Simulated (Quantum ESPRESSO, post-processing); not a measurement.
# From contact to tunnelling: MgO(001) barriers between NbN(100) leads, part 4 of 4

How fast does transmission decay with width? The series: MgO(001) barriers between NbN(100) leads.

Quantum ESPRESSO 7.5; plane-wave DFT, PBE, PseudoDojo norm-conserving pseudopotentials.

So far. Step 7 (The open system, 3 layers): The run is unpolarised; a magnetic state was not tried, may lie lower and would change T. Step 7 (The open system, 3 layers): T goes from 0.0406 to 0.0211, a factor of 1.9.

## 9. Transmission with pwcond.x, 4 layers

Level of this step: transmission by pwcond, lead and junction from one cell; plane-wave DFT, PBE, PseudoDojo norm-conserving pseudopotentials (Quantum ESPRESSO).

j3.cond.in

```
&inputcond
  outdir = './out'
  prefixt = 'j3.scf'
  tran_file = 'j3.cond.dat'
  bdl = 1.4142135624
  bds = 11.0175337233
  ikind = 1
  ewind = 4.0
  epsproj = 1e-05
  nz1 = 7
  energy0 = 0.4
  denergy = -0.4
/
15
  0.00000000 0.00000000 0.01562500
  0.00000000 0.12500000 0.06250000
  0.00000000 0.25000000 0.06250000
  0.00000000 0.37500000 0.06250000
  0.00000000 0.50000000 0.03125000
  0.12500000 0.12500000 0.06250000
  0.12500000 0.25000000 0.12500000
  0.12500000 0.37500000 0.12500000
  0.12500000 0.50000000 0.06250000
  0.25000000 0.25000000 0.06250000
  0.25000000 0.37500000 0.12500000
  0.25000000 0.50000000 0.06250000
  0.37500000 0.37500000 0.06250000
  0.37500000 0.50000000 0.06250000
  0.50000000 0.50000000 0.01562500
3
```

Started as:

```
$ OMP_NUM_THREADS=1 mpirun -n 8 pwcond.x -in j3.cond.in > j3.cond.out
```

The program printed:

```text
[banner, memory and clock lines left out]
Program PWCOND v.7.5 starts

          URL

     ./out/j3.scf.save/

     IMPORTANT: XC functional enforced from input :
     Exchange-correlation= PBE
                           (   1   4   3   4   0   0   0)
     Any further DFT definition will be discarded
     Please, verify this is what you really want

     Reading collected, re-writing distributed wavefunctions

===== INPUT FILE containing all the regions =====

     GEOMETRY:

     lattice parameter (alat)  =       5.9062  a.u.
[...]
T_tot    -0.40000      0.12059E-02

Note: The following floating-point exceptions are signalling: IEEE_UNDERFLOW_FLAG
Note: The following floating-point exceptions are signalling: IEEE_UNDERFLOW_FLAG
Note: The following floating-point exceptions are signalling: IEEE_UNDERFLOW_FLAG
Note: The following floating-point exceptions are signalling: IEEE_UNDERFLOW_FLAG
Note: The following floating-point exceptions are signalling: IEEE_UNDERFLOW_FLAG
Note: The following floating-point exceptions are signalling: IEEE_UNDERFLOW_FLAG
Note: The following floating-point exceptions are signalling: IEEE_UNDERFLOW_FLAG
Note: The following floating-point exceptions are signalling: IEEE_UNDERFLOW_FLAG
```

Elapsed: 3.4 min, on 8 MPI ranks of Arm Neoverse N1, shared host; peak memory 0.73 GiB.

Read from the output:

| Quantity | Value |
| --- | --- |
| transmission at the Fermi level, one spin | 0.01367 |
| conductance | 0.01367 G₀ |

Per spin; mean over the k mesh across the current. Table of transmission, zone mean by energy, zero at the Fermi level:

```
energy (eV)  transmission, zone mean
     -0.400                   6.0e-4
      0.000                   0.0137
      0.400                   0.0770
```

The run is unpolarised; a magnetic state was not tried, may lie lower and would change T.

T goes from 0.0211 to 0.0137, a factor of 1.5.

## 10. Self-consistent run, 5 layers

System of this step: 5 layers of MgO(001) between NbN(100) leads. The cell holds 36 atoms: 13 Nb, 13 N, 5 Mg and 5 O. Its edges and angles: a = 3.125 Å, b = 3.125 Å, c = 38.623 Å, α = 90.0°, β = 90.0°, γ = 90.0°. It derives from MgO. Regions: left lead, 12 atoms (6 Nb and 6 N); channel, 12 atoms (5 Mg, 5 O, 1 Nb and 1 N); right lead, 12 atoms (6 Nb and 6 N). The structure is stacked along c, and the current runs across the ab planes.

j4.scf.in

```
&control
  prefix = 'j4.scf'
  outdir = './out'
  pseudo_dir = './pseudo'
  calculation = 'scf'
  tprnfor = .true.
/
&system
  ibrav = 0
  nat = 36
  ntyp = 4
  ecutwfc = 76
  ecutrho = 304
  occupations = 'smearing'
  smearing = 'mv'
  degauss = 0.01
/
&electrons
  conv_thr = 1e-07
  mixing_beta = 0.25
  electron_maxstep = 120
  mixing_mode = 'local-TF'
/
ATOMIC_SPECIES
  Nb  92.9064  Nb.dojo-sr-pbe-0.4.1-standard.upf
  N   14.0070  N.dojo-sr-pbe-0.4.1-standard.upf
  Mg  24.3050  Mg.dojo-sr-pbe-0.4.1-standard.upf
  O   15.9990  O.dojo-sr-pbe-0.4.1-standard.upf
CELL_PARAMETERS angstrom
  3.12541197284454 0.00000000000000 0.00000000000000
  0.00000000000000 3.12541197284454 0.00000000000000
  0.00000000000000 0.00000000000000 38.62291476423496
ATOMIC_POSITIONS crystal
  Nb  0.000000000000 0.000000000000 0.000000000000
  N   0.500000000000 0.500000000000 0.000000000000
  Nb  0.500000000000 0.500000000000 0.057219917593
  N   0.000000000000 0.000000000000 0.057219917593
  Nb  0.000000000000 0.000000000000 0.114439835185
  N   0.500000000000 0.500000000000 0.114439835185
  Nb  0.500000000000 0.500000000000 0.171659752778
  N   0.000000000000 0.000000000000 0.171659752778
  Nb  0.000000000000 0.000000000000 0.228879670371
  N   0.500000000000 0.500000000000 0.228879670371
  Nb  0.500000000000 0.500000000000 0.286099587964
  N   0.000000000000 0.000000000000 0.286099587964
  Mg  0.000000000000 0.000000000000 0.340323653889
  O   0.500000000000 0.500000000000 0.340323653889
  Mg  0.500000000000 0.500000000000 0.391551868148
  O   0.000000000000 0.000000000000 0.391551868148
  Mg  0.000000000000 0.000000000000 0.442780082407
  O   0.500000000000 0.500000000000 0.442780082407
  Mg  0.500000000000 0.500000000000 0.494008296666
  O   0.000000000000 0.000000000000 0.494008296666
  Mg  0.000000000000 0.000000000000 0.545236510925
  O   0.500000000000 0.500000000000 0.545236510925
  Nb  0.500000000000 0.500000000000 0.599460576851
  N   0.000000000000 0.000000000000 0.599460576851
  Nb  0.000000000000 0.000000000000 0.656680494444
  N   0.500000000000 0.500000000000 0.656680494444
  Nb  0.500000000000 0.500000000000 0.713900412036
  N   0.000000000000 0.000000000000 0.713900412036
  Nb  0.000000000000 0.000000000000 0.771120329629
  N   0.500000000000 0.500000000000 0.771120329629
  Nb  0.500000000000 0.500000000000 0.828340247222
  N   0.000000000000 0.000000000000 0.828340247222
  Nb  0.000000000000 0.000000000000 0.885560164815
  N   0.500000000000 0.500000000000 0.885560164815
  Nb  0.500000000000 0.500000000000 0.942780082407
  N   0.000000000000 0.000000000000 0.942780082407
K_POINTS automatic
  8 8 1 0 0 0
```

Started as:

```
$ OMP_NUM_THREADS=1 mpirun -n 8 pw.x -nk 4 -in j4.scf.in > j4.scf.out
```

The program printed:

```text
[banner, memory and clock lines left out]
Program PWSCF v.7.5 starts
[...]
Message from routine setup:
[...]
number of electrons       =       314.00
     number of Kohn-Sham states=          188
     kinetic-energy cutoff     =      76.0000  Ry
     charge density cutoff     =     304.0000  Ry
[...]
number of k points=    15  Marzari-Vanderbilt smearing, width (Ry)=  0.0100
[...]
Dense  grid:   228001 G-vectors     FFT dimensions: (  36,  36, 405)
[...]
Starting wfcs are  227 randomized atomic wfcs
[...]
estimated scf accuracy    <      15.48388891 Ry
[...]
estimated scf accuracy    <       7.99228083 Ry
[...]
estimated scf accuracy    <       0.45245097 Ry
[...]
estimated scf accuracy    <       0.33921735 Ry
[...]
estimated scf accuracy    <       0.30908241 Ry
[...]
estimated scf accuracy    <       0.07732166 Ry
[...]
estimated scf accuracy    <       0.11187076 Ry
[...]
estimated scf accuracy    <       0.17833282 Ry
[...]
estimated scf accuracy    <       0.04097694 Ry
[...]
estimated scf accuracy    <       0.03802061 Ry
[...]
estimated scf accuracy    <       0.00616101 Ry
[...]
estimated scf accuracy    <       0.00296380 Ry
[...]
estimated scf accuracy    <       0.01842662 Ry
[...]
estimated scf accuracy    <       0.00215324 Ry
[...]
estimated scf accuracy    <       0.00037905 Ry
[...]
estimated scf accuracy    <       0.00029390 Ry
[...]
estimated scf accuracy    <       0.00004337 Ry
[...]
estimated scf accuracy    <       0.00001834 Ry
[...]
estimated scf accuracy    <       0.00000940 Ry
[...]
estimated scf accuracy    <       0.00000873 Ry
[...]
estimated scf accuracy    <       0.00000058 Ry
[...]
estimated scf accuracy    <       0.00000151 Ry
[...]
estimated scf accuracy    <       0.00000020 Ry
[...]
the Fermi energy is    18.3796 ev
!    total energy              =   -2651.39176571 Ry
     estimated scf accuracy    <       0.00000003 Ry
     smearing contrib. (-TS)   =      -0.00292873 Ry
     internal energy E=F+TS    =   -2651.38883698 Ry
[...]
one-electron contribution =    -449.95934358 Ry
     hartree contribution      =     412.21282875 Ry
     xc contribution           =    -542.73806207 Ry
     ewald contribution        =   -2070.90426007 Ry
     convergence has been achieved in  24 iterations
[...]
Total force =     0.220941     Total SCF correction =     0.000567
[...]
```

Run time: 27 min. Hardware: 8 MPI ranks; peak memory 4.5 GiB; 3.4 h of CPU time.

This step gave:

```
free energy  : -36074.0227 eV
Fermi energy : 18.38 eV
```

## 11. Transmission with pwcond.x, 5 layers

j4.cond.in, as its differences from j3.cond.in of step 9:

```diff
@@ -2,6 +2,6 @@
   outdir = './out'
-  prefixt = 'j3.scf'
-  tran_file = 'j3.cond.dat'
+  prefixt = 'j4.scf'
+  tran_file = 'j4.cond.dat'
   bdl = 1.4142135624
-  bds = 11.0175337233
+  bds = 12.3577035909
   ikind = 1
```

Started as:

```
$ OMP_NUM_THREADS=1 mpirun -n 8 pwcond.x -in j4.cond.in > j4.cond.out
```

The program printed:

```text
[banner, memory and clock lines left out]
Program PWCOND v.7.5 starts

          URL

     ./out/j4.scf.save/

     IMPORTANT: XC functional enforced from input :
     Exchange-correlation= PBE
                           (   1   4   3   4   0   0   0)
     Any further DFT definition will be discarded
     Please, verify this is what you really want

     Reading collected, re-writing distributed wavefunctions

===== INPUT FILE containing all the regions =====

     GEOMETRY:

     lattice parameter (alat)  =       5.9062  a.u.
[...]
T_tot    -0.40000      0.28572E-03

Note: The following floating-point exceptions are signalling: IEEE_UNDERFLOW_FLAG
Note: The following floating-point exceptions are signalling: IEEE_UNDERFLOW_FLAG
Note: The following floating-point exceptions are signalling: IEEE_UNDERFLOW_FLAG
Note: The following floating-point exceptions are signalling: IEEE_UNDERFLOW_FLAG
Note: The following floating-point exceptions are signalling: IEEE_UNDERFLOW_FLAG
Note: The following floating-point exceptions are signalling: IEEE_UNDERFLOW_FLAG
Note: The following floating-point exceptions are signalling: IEEE_UNDERFLOW_FLAG
Note: The following floating-point exceptions are signalling: IEEE_UNDERFLOW_FLAG
```

Run time: 4.1 min. Hardware: 8 MPI ranks; peak memory 0.77 GiB.

Read from the output:

```
transmission at the Fermi level, one spin : 0.008636
conductance                               : 0.008636 G₀
```

Per spin; mean over the k mesh across the current. Table of transmission, zone mean by energy, zero at the Fermi level:

```
energy (eV)  transmission, zone mean
     -0.400                   1.4e-4
      0.000                  0.00864
      0.400                   0.0707
```

The run is unpolarised; a magnetic state was not tried, may lie lower and would change T.

T goes from 0.0137 to 0.00864, a factor of 1.6.

## 12. The series side by side

All levels:

```
level  T by pwcond  lead channels  CPU time (s)
    1       0.5087          1.906          6952
    2      0.04059          1.906          6571
    3      0.02105          1.969          9885
    4      0.01367          1.969         10096
    5     0.008636          1.969         14212
```

## 13. By hand

For the narrowest barrier, the Landauer sum over the mesh, Σ w T = 0.1250 × 0.702 + 0.1250 × 0.658 + 0.0625 × 0.928 + … = 0.5087.

G = 0.509 × 77.48 µS = 39.4 µS a cell. Times the area of 9.768 Å², the resistance-area product is A/G = 2.48 fΩ m², the leads' contact resistance included.

## 14. Summary of results

* conductance a cell at 1 layer: 0.509 G₀
* conductance a cell at 2 layers: 0.0406 G₀
* conductance a cell at 3 layers: 0.0211 G₀
* conductance a cell at 4 layers: 0.0137 G₀
* conductance a cell at 5 layers: 0.00864 G₀
* fall of ln T per layer over the last interval: 0.46

In words: The conductance goes from 0.509 G₀ at 1 layer to 0.00864 G₀ at 5 layers (PBE, PseudoDojo norm-conserving). Interval by interval ln T falls by 2.53, 0.66, 0.43 and 0.46 per layer. Over the last interval each layer cuts T by a factor of 1.6. Points with over 2.5 times the mean carry up to 93 % of T, so the means lean on few points, and the mesh was not tested. The geometries are as built, not relaxed, and the leads are short. A semilocal barrier gap is too small, so real barriers mostly pass less.

[Logs are printed without paths, hosts, clocks, repeated set-up lines and the standing remarks that a program may print on its own settings, such as how far it seeks lower states.]

[Hosts, paths, dates, database ids (printed as entryN), source tags and the programs' standing remarks are cut or masked in the printed files.]

[Maps of the electrostatic potential energy from the unnamed code leave out the sawtooth potential of an applied field or a dipole correction, so their vacuum need not be flat; planar profiles and work functions include it.]
